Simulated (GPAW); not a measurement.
**ZnAg (Cmmm): the Zn K absorption edge**

What does one-electron theory with a core hole give for the Zn K edge of ZnAg (Cmmm)?

Main program and level: GPAW 26.7.0; X-ray absorption from dipole matrix elements to empty bands, plane-wave PAW LDA.

## (1) The structure

Symmetry: Cmmm, No. 65, orthorhombic system. The conventional cell has a = 3.102 Å, b = 4.599 Å, c = 4.429 Å, α = 90.00°, β = 90.00°, γ = 90.00°. Nearest to Ag lie 4 Zn at 2.70 Å and 4 Ag at 2.77 Å. Nearest to Zn lie 4 Ag at 2.70 Å and 4 Zn at 2.77 Å. Farther neighbours are not listed.

## (2) The field without a hole

The ground state comes first: it tells whether the system has a gap, which decides how the excited electron is treated.

File scf.py:

```python
import numpy as np
from ase import Atoms
from ase.parallel import parprint, paropen
from gpaw import GPAW, PW, FermiDirac, Mixer, MixerDif, setup_paths
from gpaw.test import gen
setup_paths.insert(0, '.')
gen('Zn', name='nch1s', xcname='LDA', corehole=(1, 0, 0), write_xml=True)
from gpaw.mpi import world
world.barrier()

atoms = Atoms('AgZn',
    cell=[[1.55083222, -2.29968166, 0],
     [1.55083222, 2.29968166, 0],
     [0, 0, 4.42916164]],
    scaled_positions=[[0, 0, 0],
     [0.5, 0.5, 0.5]],
    pbc=True)
atoms.calc = calc = GPAW(legacy_gpaw=True, mode=PW(430), xc='LDA', setups={1: 'nch1s'},
    kpts={'size': (10, 10, 6), 'gamma': True}, occupations=FermiDirac(0.05),
    charge=0, mixer=Mixer(0.1, 5, 50), maxiter=150,
    convergence={'density': 0.0001}, txt='scf.txt')
energy = atoms.get_potential_energy() + calc.get_reference_energy()
ef = calc.get_fermi_level()
out = dict(energy=energy, fermi=ef, forces=atoms.get_forces().tolist())
parprint(f'all-electron energy {energy:.4f} eV, Fermi level {ef:.4f} eV')
ev = np.array([[calc.get_eigenvalues(k, s) for k in range(len(calc.get_ibz_k_points()))] for s in range(calc.get_number_of_spins())])
out['homo'], out['lumo'], out['counts'] = ev[ev < ef].max(), ev[ev > ef].min(), sorted(set((ev < ef).sum((0, 2)).tolist()))
out['filled'] = (ev[:, 0] < ef).sum(1).tolist()
import json
with paropen('out.json', 'w') as f:
    json.dump(out, f)
```

Run with:

```
$ OMP_NUM_THREADS=1 mpirun -n 2 gpaw python scf.py
```

Numbers of over 12 decimals in the logs are rounded to 6 here.

What it wrote:

```text
Input parameters:
  convergence: {density: 0.0001}
  kpts: {gamma: True,
         size: (10, 10, 6)}
  maxiter: 150
  mixer: {backend: pulay,
          beta: 0.1,
          method: separate,
          nmaxold: 5,
          weight: 50}
  mode: {ecut: 430.0,
         name: pw}
  occupations: {fixmagmom: False,
                name: fermi-dirac,
                width: 0.05}
  setups: {1: nch1s}

Initialize ...

[... PAW data sets ...]

Reference energy: -193252.433957  # eV

Spin-paired calculation

[... convergence settings ...]
Symmetries present (total): 8
  [... symmetry matrices ...]

600 k-points: 10 x 10 x 6 Monkhorst-Pack grid + [1/20,1/20,1/12]
124 k-points in the irreducible part of the Brillouin zone
       k-points in crystal coordinates                weights
   0:     0.00000000    0.00000000    0.00000000          1/600
   1:     0.00000000    0.00000000    0.16666667          2/600
   2:     0.00000000    0.00000000    0.33333333          2/600
   3:     0.00000000    0.00000000    0.50000000          1/600
   4:     0.10000000   -0.10000000    0.00000000          2/600
   5:     0.10000000   -0.10000000    0.16666667          4/600
   6:     0.10000000   -0.10000000    0.33333333          4/600
   7:     0.10000000   -0.10000000    0.50000000          2/600
   8:     0.10000000    0.00000000    0.00000000          4/600
   9:     0.10000000    0.00000000    0.16666667          8/600
          ...
 123:     0.50000000    0.50000000    0.50000000          1/600

Wave functions: Plane wave expansion
  Cutoff energy: 430.000 eV
  Number of coefficients (min, max): 630, 651
  Pulay-stress correction: 0.000000 eV/Ang^3 (de/decut=0.000000)
  Using FFTW library
  Wavefunction extrapolation:
    Improved wavefunction reuse through dual PAW basis

Occupation numbers: Fermi-Dirac:
  width: 0.0500  # eV

Eigensolver
   Davidson(niter=2)

Densities:
  Coarse grid: 14*14*24 grid
  Fine grid: 28*28*48 grid
  Total Charge: 0.000000

Density mixing:
  Method: separate
  Backend: pulay
  Linear mixing parameter: 0.1
  old densities: 5
  Width of damping distribution: 1.1
  Damping of long wavelength oscillations: 50

[... Hamiltonian set-up ...]
Number of atoms: 2
Number of atomic orbitals: 21
Number of bands in calculation: 21
Number of valence electrons: 29
Bands to converge: occupied

... initialized

Initializing position-dependent things.

Density initialized from atomic densities
Creating initial wave functions:
  21 bands from LCAO basis set

           Zn

       Ag

Atomic positions and initial magnetic moments

Positions:
   0 Ag     0.000000    0.000000    0.000000    ( 0.0000,  0.0000,  0.0000)
   1 Zn     1.550832    0.000000    2.214581    ( 0.0000,  0.0000,  0.0000)

Unit cell:
           periodic     x           y           z      points  spacing
  1. axis:    yes    1.550832   -2.299682    0.000000    14     0.1837
  2. axis:    yes    1.550832    2.299682    0.000000    14     0.1837
  3. axis:    yes    0.000000    0.000000    4.429162    24     0.1845

  Lengths:   2.773737   2.773737   4.429162
  Angles:   90.000000  90.000000 112.011051

Effective grid spacing dv^(1/3) = 0.1887

iter:   1    -6.262489
iter:   2    -6.124035   -1.56  -1.48
iter:   3    -5.887254   -1.80  -1.54
iter:   4    -5.882672   -3.59  -1.92
iter:   5    -6.042626   -2.10  -1.90
iter:   6    -5.884058   -2.59  -1.86
iter:   7    -5.861076   -2.74  -2.27
iter:   8    -5.859095   -3.92  -2.96
iter:   9    -5.857946c  -4.11  -3.45
iter:  10    -5.857946c  -5.71  -3.85
iter:  11    -5.858032c  -5.45  -3.89
iter:  12    -5.857935c  -5.37  -3.82
iter:  13    -5.857926c  -6.40  -4.12c
iter:  14    -5.857921c  -6.39  -4.57c
iter:  15    -5.857921c  -7.13  -5.09c
iter:  16    -5.857921c  -8.22c -5.39c

Converged after 16 iterations.

Dipole moment: (-0.000000, 0.000000, -0.000000) |e|*Ang

Energy contributions relative to reference atoms: (reference = -193252.433957)

Kinetic:         -5.995011
Potential:       +6.062066
External:        +0.000000
XC:              -6.078469
Entropy (-ST):   -0.004806
Local:           +0.155896
SIC:             +0.000000
--------------------------
Free energy:     -5.860324
Extrapolated:    -5.857921

Showing only first 2 kpts
 Kpt  Band  Eigenvalues  Occupancy
  0    12      3.47651    2.00000
  0    13      3.59447    2.00000
  0    14      6.05389    2.00000
  0    15      9.47093    0.00000

  1    12      3.40415    2.00000
  1    13      3.58963    2.00000
  1    14      4.70193    2.00000
  1    15     11.25325    0.00000

Fermi level: 7.57657

No gap
No difference between direct/indirect transitions

Forces in eV/Ang:
  0 Ag    0.00000    0.00000    0.00000
  1 Zn    0.00000    0.00000    0.00000
Scalar-relativistic atomic LDA calculation for Zn (Zinc, Z=30)
Core hole in 1s state (1s occupation: 2.0)
600 radial gridpoints.
|------------------------------------------------|
|------------------------------------------------|
[... the atom generator's iteration count ...]

Energy contributions:
-------------------------
Kinetic:    +1820.136505
XC:           -68.759408
Potential:  -3544.299429
-------------------------
Total:      -1792.922333

state      eigenvalue         ekin         rmax
-----------------------------------------------
1s^2.0 :  -349.206168   449.580746        0.033
2s^2.0 :   -42.473795    85.129008        0.190
2p^6.0 :   -36.877768    83.147768        0.152
3s^2.0 :    -4.724967    18.930386        0.589
3p^6.0 :    -3.060180    16.736648        0.592
3d^10.0:    -0.383140    11.061255        0.564
4s^2.0 :    -0.228494     1.468588        2.078
4p^0.0 :    -0.045217     0.573191        3.031
-----------------------------------------------
(units: Bohr and Hartree)

Generating PAW setup
Kinetic energy of the core from tauc = 1724.019189
Cutoffs:
rc(s)=2.430
rc(p)=2.400
rc(d)=2.230
rc(vbar)=2.260
rc(comp)=2.200
rc(nct)=2.430

Kinetic energy of the core states: 1706.586777
Charge: 0.0
Core electrons: 18.0
Valence electrons: 12.0
Pseudo-core charge: 0.107007
Shape function alpha=2.066
Pseudo-electron charge 3.914685
state    eigenvalue         norm
--------------------------------
4s(2) :    -0.228494     1.130383
*s    :     0.771506
4p(0) :    -0.045217     1.008310
*p    :     0.954783
3d(10):    -0.383140     0.154691
*d    :     0.616860
--------------------------------

Diagonalizing with gridspacing h=0.050

state   all-electron     PAW
-------------------------------
4s:      -0.228494    -0.228671
4p:      -0.045217    -0.045275
3d:      -0.383140    -0.383726
*f:                    0.072913
-------------------------------
all-electron energy -193258.2919 eV, Fermi level 7.5766 eV
```

Run time: 35 s. Hardware: 2 MPI ranks of Arm Neoverse N1, shared host; peak memory 0.18 GiB; 69 s of CPU time.

The mesh shows no gap, so the system is treated as a metal and the core electron is put at the Fermi level (neutral cell).

## (3) Spectrum without a core hole, Zn atom 2

This cheap baseline ignores the attraction of the hole: it shows the absorber's empty states as they are in the ground state. The data set with a hole of occupation 0 only carries the core orbital.

The absorber has 4 Ag at 2.70 Å, 4 Zn at 2.77 Å, 2 Zn at 3.10 Å and 4 Ag at 3.19 Å (cube and octahedron, as in bcc, site symmetry mmm).

File xas.py:

```python
import numpy as np
from ase import Atoms
from ase.parallel import parprint, paropen
from gpaw import GPAW, PW, FermiDirac, Mixer, MixerDif, setup_paths
from gpaw.test import gen
setup_paths.insert(0, '.')
gen('Zn', name='nch1s', xcname='LDA', corehole=(1, 0, 0), write_xml=True)
from gpaw.mpi import world
world.barrier()

atoms = Atoms('AgZn',
    cell=[[1.55083222, -2.29968166, 0],
     [1.55083222, 2.29968166, 0],
     [0, 0, 4.42916164]],
    scaled_positions=[[0, 0, 0],
     [0.5, 0.5, 0.5]],
    pbc=True)
atoms.calc = calc = GPAW(legacy_gpaw=True, mode=PW(430), xc='LDA', setups={1: 'nch1s'},
    kpts={'size': (13, 13, 8), 'gamma': True}, occupations=FermiDirac(0.1),
    charge=0, mixer=Mixer(0.1, 5, 50), maxiter=150,
    convergence={'density': 0.0001}, txt='scf.txt')
energy = atoms.get_potential_energy() + calc.get_reference_energy()
ef = calc.get_fermi_level()
out = dict(energy=energy, fermi=ef, forces=atoms.get_forces().tolist())
parprint(f'all-electron energy {energy:.4f} eV, Fermi level {ef:.4f} eV')
ev = np.array([[calc.get_eigenvalues(k, s) for k in range(len(calc.get_ibz_k_points()))] for s in range(calc.get_number_of_spins())])
out['homo'], out['lumo'], out['counts'] = ev[ev < ef].max(), ev[ev > ef].min(), sorted(set((ev < ef).sum((0, 2)).tolist()))
out['filled'] = (ev[:, 0] < ef).sum(1).tolist()

from ase.units import Ha
from gpaw.xas import dipole_matrix_elements
nb = int(calc.get_number_of_electrons() / 2) + 22
top = nb
nscf = calc.fixed_density(kpts={'size': (10, 10, 6), 'gamma': True},
    convergence={'eigenstates': 1.0}, txt='nscf.txt')
nscf.diagonalize_full_hamiltonian(nbands=nb)
cell = atoms.cell.array
ops = [cell.T @ U.T @ np.linalg.inv(cell.T) for U in nscf.wfs.kd.symmetry.op_scc]
E = np.arange(-25, 34, 0.1)
fwhm = np.interp(E, [4, 25], [1.67, 3.5])
Y, X, zero, highest = 0, 0, 1e9, 1e9
for spin in range(nscf.get_number_of_spins()):
    wfs = nscf.wfs
    A = dipole_matrix_elements(wfs.setups[1])
    eps = np.zeros((wfs.kd.nibzkpts, nb))
    d = np.zeros((3, A.shape[1], wfs.kd.nibzkpts, nb), complex)
    for kpt in wfs.kpt_u:
        if kpt.s == spin and 1 in kpt.P_ani:
            eps[kpt.k] = kpt.eps_n * Ha
            d[:, :, kpt.k] = (kpt.weight * wfs.nspins / 2) ** 0.5 * np.inner(A, kpt.P_ani[1])
    world.sum(eps)
    world.sum(d)
    T = np.einsum('amkn,bmkn->abkn', d, d.conj()).real
    T = sum(np.einsum('ai,ijkn,bj->abkn', R, T, R) for R in ops) / len(ops)
    empty = eps > ef
    zero, highest = min(zero, eps[empty].min()), min(highest, eps[:, top - 1].min())
    lines = [(eps, T, empty)] if spin == 0 else lines + [(eps, T, empty)]
for eps, T, empty in lines:
    f = np.einsum('aakn->akn', T).reshape(3, -1)
    x = eps.ravel() - zero
    w = np.interp(x, E, fwhm) / 2.35482
    g = np.exp(-0.5 * ((E[:, None] - x) / w) ** 2) / (w * (2 * np.pi) ** 0.5)
    Y = Y + (f * empty.ravel()) @ g.T
    X = X + (f * ~empty.ravel()) @ g.T
out.update(E=E.round(2).tolist(), xas=Y.tolist(), xes=X.tolist(), zero=zero, valid=highest - zero, nk=len(eps), nb=nb)
for i in range(0, len(E), 10):
    parprint(f'{E[i]:7.2f}', *(f'{v:10.3e}' for v in Y[:, i]))
import json
with paropen('out.json', 'w') as f:
    json.dump(out, f)
```

Run with:

```
$ OMP_NUM_THREADS=1 mpirun -n 2 gpaw python xas.py
```

What it wrote:

```text
Input parameters:
  convergence: {density: 0.0001}
  kpts: {gamma: True,
         size: (13, 13, 8)}
  maxiter: 150
  mixer: {backend: pulay,
          beta: 0.1,
          method: separate,
          nmaxold: 5,
          weight: 50}
  mode: {ecut: 430.0,
         name: pw}
  occupations: {fixmagmom: False,
                name: fermi-dirac,
                width: 0.1}
  setups: {1: nch1s}

Initialize ...

[...]
*d    :     0.616860
--------------------------------

Diagonalizing with gridspacing h=0.050

state   all-electron     PAW
-------------------------------
4s:      -0.228494    -0.228671
4p:      -0.045217    -0.045275
3d:      -0.383140    -0.383726
*f:                    0.072913
-------------------------------
all-electron energy -193258.3003 eV, Fermi level 7.5276 eV
[...]
32.00  1.470e-07  1.413e-07  1.703e-07
  33.00  1.498e-07  1.370e-07  1.612e-07
[key lines of the parts left out:]
Converged after 17 iterations.
Dipole moment: (-0.000000, 0.000000, -0.000000) |e|*Ang
Free energy:     -5.873283
Fermi level: 7.52757
```

Run time: 2.3 min. Hardware: 2 MPI ranks; peak memory 0.29 GiB.

The Zn K spectrum, Zn atom 2, no core hole (energy from the lowest empty level; intensity scaled to a mean of 1 over the first 20 eV; polarised curves are means over the symmetry-equivalent atoms):

| E (eV) | isotropic | ε ∥ x | ε ∥ y | ε ∥ z |
| --- | --- | --- | --- | --- |
| -2.0 | 0.00 | 0.00 | 0.00 | 0.00 |
| -1.4 | 0.02 | 0.02 | 0.01 | 0.02 |
| -0.8 | 0.08 | 0.10 | 0.07 | 0.08 |
| -0.2 | 0.23 | 0.27 | 0.18 | 0.22 |
| 0.4 | 0.36 | 0.43 | 0.30 | 0.37 |
| 1.0 | 0.41 | 0.46 | 0.35 | 0.43 |
| 1.6 | 0.44 | 0.47 | 0.42 | 0.44 |
| 2.2 | 0.53 | 0.58 | 0.59 | 0.43 |
| 2.8 | 0.65 | 0.68 | 0.78 | 0.50 |
| 3.4 | 0.75 | 0.73 | 0.88 | 0.64 |
| 4.0 | 0.81 | 0.79 | 0.88 | 0.77 |
| 4.6 | 0.91 | 0.89 | 0.97 | 0.86 |
| 5.2 | 1.04 | 1.05 | 1.15 | 0.92 |
| 5.8 | 1.12 | 1.18 | 1.24 | 0.95 |
| 6.4 | 1.14 | 1.22 | 1.17 | 1.02 |
| 7.0 | 1.15 | 1.17 | 1.11 | 1.16 |
| 7.6 | 1.20 | 1.15 | 1.15 | 1.30 |
| 8.2 | 1.28 | 1.19 | 1.28 | 1.37 |
| 8.8 | 1.32 | 1.25 | 1.38 | 1.34 |
| 9.4 | 1.29 | 1.23 | 1.38 | 1.28 |
| 10.0 | 1.27 | 1.18 | 1.36 | 1.26 |
| 10.6 | 1.33 | 1.22 | 1.43 | 1.34 |
| 11.2 | 1.44 | 1.35 | 1.54 | 1.43 |
| 11.8 | 1.51 | 1.48 | 1.59 | 1.44 |
| 12.4 | 1.49 | 1.55 | 1.52 | 1.40 |
| 13.0 | 1.42 | 1.52 | 1.37 | 1.36 |
| 13.6 | 1.31 | 1.41 | 1.17 | 1.35 |
| 14.2 | 1.19 | 1.26 | 0.98 | 1.34 |
| 14.8 | 1.08 | 1.13 | 0.83 | 1.28 |
| 15.4 | 0.97 | 1.02 | 0.74 | 1.15 |
| 16.0 | 0.86 | 0.91 | 0.69 | 0.99 |
| 16.6 | 0.78 | 0.81 | 0.70 | 0.83 |
| 17.2 | 0.73 | 0.74 | 0.73 | 0.72 |
| 17.8 | 0.74 | 0.73 | 0.80 | 0.68 |
| 18.4 | 0.77 | 0.77 | 0.86 | 0.70 |
| 19.0 | 0.82 | 0.82 | 0.92 | 0.73 |
| 19.6 | 0.87 | 0.88 | 0.97 | 0.77 |
| 20.2 | 0.91 | 0.91 | 1.00 | 0.82 |
| 20.8 | 0.95 | 0.94 | 1.03 | 0.87 |
| 21.4 | 0.97 | 0.96 | 1.03 | 0.93 |
| 22.0 | 0.99 | 0.96 | 1.02 | 0.98 |
| 22.6 | 0.98 | 0.95 | 1.00 | 1.00 |
| 23.2 | 0.97 | 0.93 | 0.99 | 0.99 |
| 23.8 | 0.96 | 0.92 | 1.00 | 0.97 |
| 24.4 | 0.97 | 0.92 | 1.04 | 0.94 |
| 25.0 | 0.99 | 0.94 | 1.11 | 0.93 |
| 25.6 | 1.03 | 0.97 | 1.19 | 0.94 |
| 26.2 | 1.07 | 1.02 | 1.24 | 0.97 |
| 26.8 | 1.10 | 1.07 | 1.24 | 1.01 |
| 27.4 | 1.12 | 1.11 | 1.19 | 1.05 |
| 28.0 | 1.11 | 1.13 | 1.12 | 1.09 |
| 28.6 | 1.09 | 1.12 | 1.04 | 1.12 |
| 29.2 | 1.06 | 1.07 | 0.97 | 1.15 |
| 29.8 | 1.04 | 1.02 | 0.93 | 1.16 |
| 30.4 | 1.01 | 0.97 | 0.92 | 1.15 |
| 31.0 | 0.99 | 0.94 | 0.91 | 1.13 |
| 31.6 | 0.98 | 0.93 | 0.90 | 1.10 |

Main maxima below 30 eV (height): 8.8 eV (1.32), 12.0 eV (1.51), 22.2 eV (0.99) and 27.6 eV (1.12). A K edge sees empty p states on the absorber.

The same matrix elements for filled bands give the Zn K emission of Zn atom 2 (ground-state approximation; energy from the lowest empty level, largest value 1):

| E (eV) | emission |
| --- | --- |
| -24.00 | 0.00 |
| -23.25 | 0.00 |
| -22.50 | 0.00 |
| -21.75 | 0.00 |
| -21.00 | 0.00 |
| -20.25 | 0.00 |
| -19.50 | 0.00 |
| -18.75 | 0.00 |
| -18.00 | 0.00 |
| -17.25 | 0.00 |
| -16.50 | 0.00 |
| -15.75 | 0.00 |
| -15.00 | 0.00 |
| -14.25 | 0.00 |
| -13.50 | 0.00 |
| -12.75 | 0.00 |
| -12.00 | 0.00 |
| -11.25 | 0.00 |
| -10.50 | 0.00 |
| -9.75 | 0.01 |
| -9.00 | 0.07 |
| -8.25 | 0.20 |
| -7.50 | 0.34 |
| -6.75 | 0.46 |
| -6.00 | 0.65 |
| -5.25 | 0.76 |
| -4.50 | 0.62 |
| -3.75 | 0.46 |
| -3.00 | 0.54 |
| -2.25 | 0.78 |
| -1.50 | 0.98 |
| -0.75 | 0.92 |
| 0.00 | 0.54 |
| 0.75 | 0.15 |
| 1.50 | 0.02 |
| 2.25 | 0.00 |
| 3.00 | 0.00 |

Emission maxima: -5.2 eV (0.76) and -1.2 eV (1.00).

## (4) Reference energy of the supercell

The photon energy needs a difference of total energies, so the cell and mesh of the coming hole run are first run without a hole.

scf.py, as its differences from that of step 2:

```diff
@@ -10,11 +10,17 @@
 
-atoms = Atoms('AgZn',
-    cell=[[1.55083222, -2.29968166, 0],
-     [1.55083222, 2.29968166, 0],
-     [0, 0, 4.42916164]],
+atoms = Atoms('Ag4Zn4',
+    cell=[[-3.10166444, 0, -4.42916164],
+     [3.10166444, 0, -4.42916164],
+     [-3.10166444, -4.59936332, 0]],
     scaled_positions=[[0, 0, 0],
-     [0.5, 0.5, 0.5]],
+     [0, 0, 0.5],
+     [0.5, 0.5, 0],
+     [0.5, 0.5, 0.5],
+     [0.5, 0, 0],
+     [0.5, 0, 0.5],
+     [0, 0.5, 0],
+     [0, 0.5, 0.5]],
     pbc=True)
-atoms.calc = calc = GPAW(legacy_gpaw=True, mode=PW(430), xc='LDA', setups={1: 'nch1s'},
-    kpts={'size': (10, 10, 6), 'gamma': True}, occupations=FermiDirac(0.05),
+atoms.calc = calc = GPAW(legacy_gpaw=True, mode=PW(430), xc='LDA', setups={4: 'nch1s'},
+    kpts={'size': (6, 6, 6), 'gamma': True}, occupations=FermiDirac(0.1),
     charge=0, mixer=Mixer(0.1, 5, 50), maxiter=150,
```

Run with:

```
$ OMP_NUM_THREADS=1 mpirun -n 2 gpaw python scf.py
```

What it wrote:

```text
Input parameters:
  convergence: {density: 0.0001}
  kpts: {gamma: True,
         size: (6, 6, 6)}
  maxiter: 150
  mixer: {backend: pulay,
          beta: 0.1,
          method: separate,
          nmaxold: 5,
          weight: 50}
  mode: {ecut: 430.0,
         name: pw}
  occupations: {fixmagmom: False,
                name: fermi-dirac,
                width: 0.1}
  setups: {4: nch1s}

Initialize ...

[...]
*s    :     0.771506
4p(0) :    -0.045217     1.008310
*p    :     0.954783
3d(10):    -0.383140     0.154691
*d    :     0.616860
--------------------------------

Diagonalizing with gridspacing h=0.050

state   all-electron     PAW
-------------------------------
4s:      -0.228494    -0.228671
4p:      -0.045217    -0.045275
3d:      -0.383140    -0.383726
*f:                    0.072913
-------------------------------
all-electron energy -773033.1221 eV, Fermi level 7.5290 eV
[key lines of the parts left out:]
Converged after 17 iterations.
Dipole moment: (-0.000000, 0.000000, 0.000000) |e|*Ang
Free energy:    -23.432455
Fermi level: 7.52899
```

It took 6.6 min on 2 MPI ranks; peak memory 0.39 GiB; 13 min of CPU time.

Reference energy: -773033.122 eV with the cores included.

(Continued in part 2 of 3.)

[Banner, clock and machine lines of the logs are left out without a mark of their own.]

[Logs are printed without paths, hosts, clocks, repeated set-up lines and the standing remarks that a program may print on its own settings, such as how far it seeks lower states.]

[Hosts, paths, dates, database ids (printed as entryN), source tags and the programs' standing remarks are cut or masked in the printed files.]

[Lists of maxima count a maximum above −3 eV only where it reaches 4 % of the highest in the window and stands out from its surroundings by 2 % of it (1.5 % where it reaches 55 %); shoulders and weaker maxima are passed over, and of the rest the first, up to two pre-edge ones and the few strongest are named.]
